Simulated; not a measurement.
**The honeycomb BAs monolayer under a gate**

Aim: charge, voltage and capacitance of the honeycomb BAs monolayer in a field-effect set-up.

Method: plane-wave DFT, PBE-D3(BJ), built-in PAW.

## 1. The starting structure

The cell holds 2 atoms: 1 As and 1 B. Cell: a = 3.390 Å, b = 3.390 Å, c = 31.000 Å, α = 90.0°, β = 90.0°, γ = 120.0°. Vacuum lies along c.

## 2. Relaxing the slab

The starting cell is a guess, so the in-plane lattice and the atoms are relaxed first, with the slab cut off from its images along the normal.

input.yaml

```yaml
crystal:
  lattice:
    - [3.39, 0.0, 0.0]
    - [-1.695, 2.9358261188, 0.0]
    - [0.0, 0.0, 31.0]
  atoms:
    - { symbol: As, position: [0.6666666667, 0.3333333333, 0.5] }
    - { symbol: B, position: [0.3333333333, 0.6666666667, 0.5] }
  periodic: [true, true, false]
kpoints:
  mp_grid: { grid: [12, 12, 1] }
hamiltonian:
  xc: pbe
  dispersion: d3bj
scf:
  occupations: { method: fermi_dirac, width: 0.05 }
  convergence: { dr2_threshold: 1.0e-09 }
relax:
  f_tol: 0.004
  max_steps: 90
  cell: {}
output:
  write_potential: true
  write_density: true
  volumetric_format: npy
```

Command:

```bash
> dft run input.yaml --threads 4 --pin off --max-ram 16384MiB --backend cpu --events-out ev --progress --plain --runs-dir out
```

Numbers of over 12 decimals in the logs are rounded to 6 here.

The program printed:

```text
Warning: relax.cell: scf.convergence.dr2_threshold = 1e-9 eV is looser than the 2e-10 eV advised for a relaxation that steers and ends on the stress (1e-10 eV for each atom of the cell: 2). What an SCF threshold leaves in a stress goes as its square root, and in the free energy as the threshold itself, and one threshold admits the most on a small cell: [figures from the program's tests cut] Set scf.convergence.dr2_threshold to 2e-10 eV or tighter. The threshold is an SCF's pass mark: one that does not reach it within its budget of iterations ends unconverged, or closes short of it on a stop that the run arms, and scf.convergence.dr2_threshold's page says what that costs each kind of run
Engine: dft, aarch64-unknown-linux-gnu
Pseudopotentials: kind: paw
Pseudopotential: As, paw, valence charge 15, recommended cutoff 420 eV (normal), As.paw
Pseudopotential: B, paw, valence charge 3, recommended cutoff 420 eV (normal), B.paw
Functional definition: PBE
  parameter kappa = 0.804
  parameter beta = 0.066725
  exchange = pbe_x(kappa = kappa, mu = beta*pi^2/3)
  correlation = pbe_c(beta = beta)
Crystal: 2 atoms, lattice volume = 308.526 Å³
Basis set: ecut = 420 eV, 6043 PW (Γ), exchange–correlation on 48×48×432 points (8 copies of the dense FFT grid, shifted against one another)
Bands: 13, of which v1, the nominal top of the filled ones, is band 9 counted from 1 (8 counted from 0)
Symmetry: 12 space group operations
Space group: P-6m2 (ITA 187), of the structure as read, at distance tolerance 6.8e-5 Å
k-points: 19 of 144 (time reversal used)
Non-local potential: As, projectors of the file, l = 0: 2, l = 1: 2, l = 2: 3, l = 3: 1
Non-local potential: B, projectors of the file, l = 0: 2, l = 1: 2, l = 2: 1
PAW form: soft (Blöchl's): semilocal exchange-correlation on the pseudo side does not see the compensation charge
PAW one-centre angular grid: As, 590 points (default); XC on 64 Gauss nodes
PAW one-centre angular grid: B, 110 points (default); XC on 64 Gauss nodes
Initial density: superposition of atomic densities (neutral atoms: chi_scale 0, normalization atom), corrected by the library's trained network
Initial wavefunctions: pseudopotential atomic-orbital guess
Functional: x = pbe(κ = 0.804, μ = 0.219515), c = pbe(β = 0.066725)
SCF iter   1: F=—  HF=-5011.600487 eV  |F-HF|=—  |Δ(HF+E_count)|=         —  Δρ=9.67e-4  dr2=2.86e-3  ethr=1.77e-3  ⟨swp⟩=9.2  Hψ=1932  notcnv=0
preconditioner: auto → none  [insulator: Δε(μ)=0.729 eV  Ē_g=10.904 eV  σ=0.050 eV  W_gap=1.00  n_scr=16 (ndim 8)  ℏωp=6.0 eV  f_vac=0.848  D(μ)=0.00/eV (n_scr^D=0)  ε∞_Penn≈1.3]
SCF iter   2: F=—  HF=-5011.602195 eV  |F-HF|=—  |Δ(HF+E_count)|=   1.71e-3  Δρ=3.57e-4  dr2=3.58e-4  ethr=1.59e-5  ⟨swp⟩=3.5  Hψ=721  notcnv=0
SCF iter   3: F=—  HF=-5011.602756 eV  |F-HF|=—  |Δ(HF+E_count)|=   5.61e-4  Δρ=1.84e-4  dr2=8.48e-5  ethr=1.99e-6  ⟨swp⟩=3.1  Hψ=472  notcnv=0
SCF iter   4: F=—  HF=-5011.602954 eV  |F-HF|=—  |Δ(HF+E_count)|=   1.97e-4  Δρ=1.95e-5  dr2=1.13e-6  ethr=4.71e-7  ⟨swp⟩=3.3  Hψ=526  notcnv=0
SCF iter   5: F=—  HF=-5011.602957 eV  |F-HF|=—  |Δ(HF+E_count)|=   2.92e-6  Δρ=7.59e-6  dr2=8.44e-8  ethr=6.28e-9  ⟨swp⟩=2.9  Hψ=474  notcnv=0
SCF iter   6: F=—  HF=-5011.602957 eV  |F-HF|=—  |Δ(HF+E_count)|=   1.62e-7  Δρ=1.45e-6  dr2=3.44e-9  ethr=4.69e-10  ⟨swp⟩=3.0  Hψ=513  notcnv=0
SCF iter   7: F=-5011.602957 eV  HF=-5011.602957 eV  |F-HF|=7.29e-9  |Δ(HF+E_count)|=   2.79e-8  Δρ=5.01e-7  dr2=5.63e-10  ethr=5.56e-12  ⟨swp⟩=10.9  Hψ=1577  notcnv=0
SCF 1 converged in 7 iterations: F = -5011.602957 eV  dr2 = 5.63e-10
  greatest PAW one-centre occupation: 0.999 electrons in one spin orbital (limit 2), on the As atom at site 0 (counted from 0), in its partial waves of l = 2
relax step   1: F+E_penalty+E_count = -5011.60295690 eV  Δ(F+E_penalty+E_count) = +0.000e0 eV  max|allowed force component| = 4.833e-16 eV/Å  Δτ_max = 0.0000 Å  P = -0.704 N/m  Ω = 308.526 Å³  fix = [c, alpha, beta]  reactions: c -0.000 N/m  (7 SCF iters, accepted)
Crystal: 2 atoms, lattice volume = 307.065 Å³
Initial density: handed on by an earlier stage of this run
Initial wavefunctions: those handed on with the density
iter 1 solved again at ethr=2.97e-6 eV; its pass at ethr=3.10e-3 eV (dr2=5.35e-4 eV) is discarded
SCF iter   1: F=—  HF=-5011.604733 eV  |F-HF|=—  |Δ(HF+E_count)|=         —  Δρ=3.20e-4  dr2=5.40e-4  ethr=2.97e-6  ⟨swp⟩=2.5  Hψ=1658  notcnv=0
preconditioner: auto → none  [insulator: Δε(μ)=0.741 eV  Ē_g=10.985 eV  σ=0.050 eV  W_gap=1.00  n_scr=16 (ndim 8)  ℏωp=6.0 eV  f_vac=0.846  D(μ)=0.00/eV (n_scr^D=0)  ε∞_Penn≈1.3]
SCF iter   2: F=—  HF=-5011.604571 eV  |F-HF|=—  |Δ(HF+E_count)|=   1.62e-4  Δρ=1.21e-4  dr2=5.96e-5  ethr=2.97e-6  ⟨swp⟩=2.4  Hψ=345  notcnv=0
SCF iter   3: F=—  HF=-5011.604560 eV  |F-HF|=—  |Δ(HF+E_count)|=   1.08e-5  Δρ=3.58e-5  dr2=3.86e-6  ethr=3.31e-7  ⟨swp⟩=3.2  Hψ=388  notcnv=0
SCF iter   4: F=—  HF=-5011.604558 eV  |F-HF|=—  |Δ(HF+E_count)|=   1.81e-6  Δρ=1.09e-5  dr2=2.59e-7  ethr=2.15e-8  ⟨swp⟩=3.2  Hψ=453  notcnv=0
SCF iter   5: F=—  HF=-5011.604562 eV  |F-HF|=—  |Δ(HF+E_count)|=   3.51e-6  Δρ=2.31e-6  dr2=9.41e-9  ethr=1.44e-9  ⟨swp⟩=2.7  Hψ=412  notcnv=0
SCF iter   6: F=-5011.604562 eV  HF=-5011.604562 eV  |F-HF|=5.82e-11  |Δ(HF+E_count)|=   8.55e-9  Δρ=1.81e-7  dr2=7.68e-11  ethr=5.56e-12  ⟨swp⟩=10.9  Hψ=1598  notcnv=0
SCF 2 converged in 6 iterations: F = -5011.604562 eV  dr2 = 7.68e-11
relax step   2: F+E_penalty+E_count = -5011.60456167 eV  Δ(F+E_penalty+E_count) = -1.605e-3 eV  max|allowed force component| = 1.852e-16 eV/Å  Δτ_max = 0.0000 Å  P = -0.329 N/m  Ω = 307.065 Å³  energy of the carried Pulay correction = +8.231e-5 eV  fix = [c, alpha, beta]  reactions: c -0.000 N/m  (6 SCF iters, accepted)
Crystal: 2 atoms, lattice volume = 305.794 Å³
Basis set: ecut = 420 eV, 5995 PW (Γ), exchange–correlation on 48×48×432 points (8 copies of the dense FFT grid, shifted against one another)
iter 1 solved again at ethr=2.28e-6 eV; its pass at ethr=3.10e-3 eV (dr2=4.11e-4 eV) is discarded
SCF iter   1: F=—  HF=-5011.605178 eV  |F-HF|=—  |Δ(HF+E_count)|=         —  Δρ=2.82e-4  dr2=4.16e-4  ethr=2.28e-6  ⟨swp⟩=2.5  Hψ=1618  notcnv=0
preconditioner: auto → none  [insulator: Δε(μ)=0.739 eV  Ē_g=11.010 eV  σ=0.050 eV  W_gap=1.00  n_scr=16 (ndim 8)  ℏωp=6.0 eV  f_vac=0.846  D(μ)=0.00/eV (n_scr^D=0)  ε∞_Penn≈1.3]
SCF iter   2: F=—  HF=-5011.605054 eV  |F-HF|=—  |Δ(HF+E_count)|=   1.24e-4  Δρ=1.05e-4  dr2=4.45e-5  ethr=2.28e-6  ⟨swp⟩=2.4  Hψ=346  notcnv=0
SCF iter   3: F=—  HF=-5011.605047 eV  |F-HF|=—  |Δ(HF+E_count)|=   6.94e-6  Δρ=3.12e-5  dr2=2.90e-6  ethr=2.47e-7  ⟨swp⟩=3.1  Hψ=376  notcnv=0
SCF iter   4: F=—  HF=-5011.605047 eV  |F-HF|=—  |Δ(HF+E_count)|=   1.01e-7  Δρ=9.65e-6  dr2=2.03e-7  ethr=1.61e-8  ⟨swp⟩=3.1  Hψ=463  notcnv=0
SCF iter   5: F=—  HF=-5011.605048 eV  |F-HF|=—  |Δ(HF+E_count)|=   7.75e-7  Δρ=1.95e-6  dr2=6.72e-9  ethr=1.13e-9  ⟨swp⟩=2.5  Hψ=370  notcnv=0
SCF iter   6: F=-5011.605048 eV  HF=-5011.605048 eV  |F-HF|=3.64e-12  |Δ(HF+E_count)|=   6.00e-9  Δρ=1.33e-7  dr2=7.66e-11  ethr=5.56e-12  ⟨swp⟩=10.7  Hψ=1612  notcnv=0
SCF 3 converged in 6 iterations: F = -5011.605048 eV  dr2 = 7.66e-11
relax step   3: F+E_penalty+E_count = -5011.60504755 eV  Δ(F+E_penalty+E_count) = -4.859e-4 eV  max|allowed force component| = 5.250e-17 eV/Å  Δτ_max = 0.0000 Å  P = +0.007 N/m  Ω = 305.794 Å³  energy of the carried Pulay correction = +1.542e-4 eV  fix = [c, alpha, beta]  reactions: c +0.000 N/m  (6 SCF iters, accepted)
Initial wavefunctions: pseudopotential atomic-orbital guess (no wavefunctions were taken with the density)
iter 1 solved again at ethr=1.92e-7 eV; its pass at ethr=3.10e-3 eV (dr2=3.46e-5 eV) is discarded
SCF iter   1: F=—  HF=-5011.604884 eV  |F-HF|=—  |Δ(HF+E_count)|=         —  Δρ=5.04e-6  dr2=1.00e-8  ethr=1.92e-7  ⟨swp⟩=5.8  Hψ=2948  notcnv=0
eigensolver tolerance schedule: the retry pair's looser diagonalisation over-reported the residual by 3464.07 of it (diagonalisation noise at 0.27 of the residual, at the tolerance the schedule requests for it); recorded, not acted on — ethr = c·dr2/N_el stays at c = 1.0e-1
preconditioner: auto → none  [insulator: Δε(μ)=0.753 eV  Ē_g=10.999 eV  σ=0.050 eV  W_gap=1.00  n_scr=16 (ndim 8)  ℏωp=6.0 eV  f_vac=0.846  D(μ)=0.00/eV (n_scr^D=0)  ε∞_Penn≈1.3]
SCF iter   2: F=—  HF=-5011.604893 eV  |F-HF|=—  |Δ(HF+E_count)|=   8.32e-6  Δρ=2.68e-6  dr2=4.19e-9  ethr=5.55e-11  ⟨swp⟩=4.2  Hψ=653  notcnv=0
SCF iter   3: F=—  HF=-5011.604893 eV  |F-HF|=—  |Δ(HF+E_count)|=   1.61e-8  Δρ=9.80e-7  dr2=1.40e-9  ethr=2.33e-11  ⟨swp⟩=2.4  Hψ=341  notcnv=0
SCF iter   4: F=-5011.604893 eV  HF=-5011.604893 eV  |F-HF|=1.06e-10  |Δ(HF+E_count)|=   1.48e-9  Δρ=2.09e-7  dr2=2.27e-11  ethr=5.56e-12  ⟨swp⟩=14.8  Hψ=1875  notcnv=0
SCF 4 converged in 4 iterations: F = -5011.604893 eV  dr2 = 2.27e-11
relax step   4: F+E_penalty+E_count = -5011.60489278 eV  Δ(F+E_penalty+E_count) = +1.548e-4 eV  max|allowed force component| = 7.430e-17 eV/Å  Δτ_max = 0.0000 Å  P = +0.005 N/m  Ω = 305.794 Å³  fix = [c, alpha, beta]  reactions: c +0.000 N/m  stress off target by 4.52e-3 N/m on what of the cell is left free  SCF on the basis re-selected at this cell (its energy is not comparable with the rows above)  (4 SCF iters)
basis re-selected at this cell: Δ(F+E_penalty+E_count) = +1.548e-4 eV, ΔP = -0.002 N/m vs the last step (what re-selecting the basis moved, of the pressure what is left beyond the Pulay correction that the steps carried, after the strain that the cell walked since its last selection, with what the two solves' SCF thresholds leave and, on support functions, any second-order correction that the steps lacked; it is no m [...]
WARN: The output density's exchange-correlation potential varies sharply where the density is thin. Do not read a vacuum level from v_tot or v_xc, or from such a field of the output density. On a cell that repeats whose density bears no net charge and no dipole along the vacuum's axis use v_es (v_loc + v_h of the components); under efield.dipole_correction with no amplitude use v_es + v_field, which holds any externa [...]
SCF converged after 4 iterations
Free energy (F): -5011.604893 eV
Harris-Foulkes:  -5011.604893 eV  (|F-HF|=1.06e-10)
Internal energy: -5011.604880 eV  (E = F + TS)
E sigma→0 (E₀):  -5011.604886 eV
Entropy (-TS):   -0.000013 eV (-0.006 meV/atom)
Fermi energy:    -4.519358 eV
--- Per-component energies (eV) ---
  E_band       = -491.704125
  E_kinetic    = 149.573423
  E_local      = -23093.331634  (includes V_loc(G=0)·N_el)
  E_nonlocal   = -657.559304
  E_hartree    = 11498.895351
  E_xc         = -109.806136
  E_vxc        = -115.368649  (∫ρ·V_xc dr)
  E_paw        = -1915.161023  (= ΣΔE_a)
  E_vpaw       = 227.191202  (= ΣTr[D̂ρ^β])
  E_aug_tail   = 0.000004  (compensation charges beyond the density's cutoff)
  E_ewald      = 9116.046738
  E_disp       = -0.262299  (pairwise vdW)
  E_smearing   = -0.000013  (= −TS)
  E_closure    = 0.000000  (closes the sum)
  Σ components = -5011.604893   (vs F -5011.604893, Δ=0.00e0)
--- Forces (eV/Å), atoms counted from 1 ---
  atom   1  As     0.00000000    -0.00000000     0.00000000
  atom   2  B     -0.00000000     0.00000000    -0.00000000
  max |Σ_I F_I| component: 1.47e-16 eV/Å
--- 2D stress c σ (N/m, compression-positive) ---
        0.004521       0.000000       0.000000
        0.000000       0.004521       0.000000
        0.000000       0.000000       0.000000
  P = ½ c Tr σ = 0.0045 N/m
--- Band table (eV; the first three rows and the last of 19) ---
  k-point 0: bands = [... 5 lower, -18.7592, -8.8467, -6.4230, -6.4230, -1.2848, -1.0191, -0.2745, -0.0478]
  k-point 1: bands = [... 5 lower, -18.6626, -8.7373, -7.0573, -6.6346, -1.1612, -0.8849, -0.1561, 0.2309]
  k-point 2: bands = [... 5 lower, -18.3762, -8.4384, -8.4120, -7.1249, -1.2040, -0.7776, 0.1906, 0.7192]
  k-point 18: bands = [... 5 lower, -15.8452, -12.8033, -10.9128, -4.8958, -4.1429, 1.5222, 1.7580, 3.6083]
  the weakly bound empty levels are not read free of the cell's end (no_gap_told)
--- Relaxed structure (3 steps of the walk, 3 accepted, 1 SCFs on fresh bases) ---
  F+E_penalty+E_count = -5011.60489278 eV   max|allowed force component| = 7.430e-17 eV/Å   (the final SCF, on the basis selected at the relaxed cell)
  cell:  # Å, volume = 305.7937 Å³
    - [3.374956, 0.0, 0.0]
    - [-1.687478, 2.922798, 0.0]
    - [0.0, 0.0, 31.0]
  atoms:
    - { symbol: As, position: [0.666667, 0.333333, 0.500000] }
    - { symbol: B, position: [0.333333, 0.666667, 0.500000] }
```

Run time: 7.1 s. Hardware: 4 threads of Arm Neoverse V1, shared host; peak memory 0.55 GiB.

Step by step:

| step | energy less that of the first step (eV) | largest force component (eV/Å) | volume (Å³) |
| --- | --- | --- | --- |
| 1 | 0.0000 | 0.0000 | 308.53 |
| 2 | -0.0016 | 0.0000 | 307.06 |
| 3 | -0.0021 | 0.0000 | 305.79 |
| 4* | -0.0019 | 0.0000 | 305.79 |

Relaxation steps marked * repeat the geometry before them on a plane-wave basis chosen anew for their cell, so energy and pressure can jump there.

Forces are held to the 12 operations that the run works with; a distortion that breaks them can't arise in this run.

| cell as run | before | after | change |
| --- | --- | --- | --- |
| a (Å) | 3.390 | 3.375 | -0.4 % |
| b (Å) | 3.390 | 3.375 | -0.4 % |

Final coordinates:

```
As B
1.0
     3.37496    0.00000    0.00000
    -1.68748    2.92280    0.00000
     0.00000    0.00000   31.00000
As B
1 1
Direct
  0.66667 0.33333 0.50000
  0.33333 0.66667 0.50000
```

The lattice constant a goes from 3.390 to 3.375 Å.

[end of part 1 of 4]

[Logs are printed without paths, hosts, clocks, repeated set-up lines and the standing remarks that a program may print on its own settings, such as how far it seeks lower states.]

[Hosts, paths, dates, database ids (printed as entryN), source tags and the programs' standing remarks are cut or masked in the printed files.]

[Maps of the electrostatic potential energy from the program leave out the sawtooth potential of an applied field or a dipole correction, so their vacuum need not be flat; planar profiles and work functions include it.]
